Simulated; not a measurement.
# Gate voltage at the highest density: 1T-GeSe2 monolayer

A layer charged from two gates alike needs a voltage that grows with the carrier density; the slope is e over the total capacitance.

Set-up. Plane waves with PAW datasets (the program's set soft_2), PBE-D3(BJ); isolated slab, charged sheets 4 Å from the outer atoms behind model barriers, atoms held, Fermi-Dirac smearing of 0.02585 eV. The voltage is that of the gates (their mean) against the layer's Fermi level, from the uncharged case, which has no gap over 0.05 eV.

| run | added electrons (10¹³ per cm²) | gate voltage (V) |
| --- | --- | --- |
| run 1 | −1.00 | −0.28 |
| run 2 | −2.00 | −0.55 |
| run 3 | −4.00 | −1.11 |
| run 4 | −7.00 | −1.95 |
| run 5 | −11.00 | ? |

**Question.** What value belongs in the row marked “?”, and how far can the other rows tell?

A least-squares line through the 4 rows shown has slope 0.2788 and intercept 0.0033; no row lies more than 0.01 V off it. The capacitance is 1.602/0.2788 = 5.75 µF/cm², against 4.43 µF/cm² for plates 4 Å apart in vacuum on both sides; it is the larger, as where the added charge has its centre outside the outer atoms (not examined here). At −11.00 it gives 0.2788 × (−11.00) + 0.0033 = −3.06 V, beyond the rows fitted. Rounding and scatter of the rows alone allow about ±0.012 V there.

The run itself gives −3.09 V: a miss of −0.03 V, or 1.0 % of the value. The capacitance falls a little towards the highest density.

**Limits.** The gates are model sheets, not atoms, and low densities sample few k-points.

Wall times in the study that this comes from, which may hold more runs than are used here (PBE-D3(BJ), GeSe2, 3 atoms, cutoff 420 eV), all on 4 threads of Arm Neoverse V1, shared host:

| run | charge | k-mesh | wall time |
| --- | --- | --- | --- |
| cell relaxation | 0 | 12×12×1 | 31 s |
| SCF, bands and DOS | 0 | 54×54×1 | 1.9 min |
| SCF and bands | +0.011146 | 54×54×1 | 2 min |
| SCF and bands | +0.02229 | 54×54×1 | 1.9 min |
| SCF and bands | +0.04458 | 54×54×1 | 1.9 min |
| SCF and bands | +0.078016 | 54×54×1 | 2 min |
| SCF and bands | +0.122596 | 54×54×1 | 2 min |
| SCF, bands and DOS | -0.02229 | 54×54×1 | 1.9 min |
| SCF, bands and DOS | -0.06687 | 54×54×1 | 2 min |
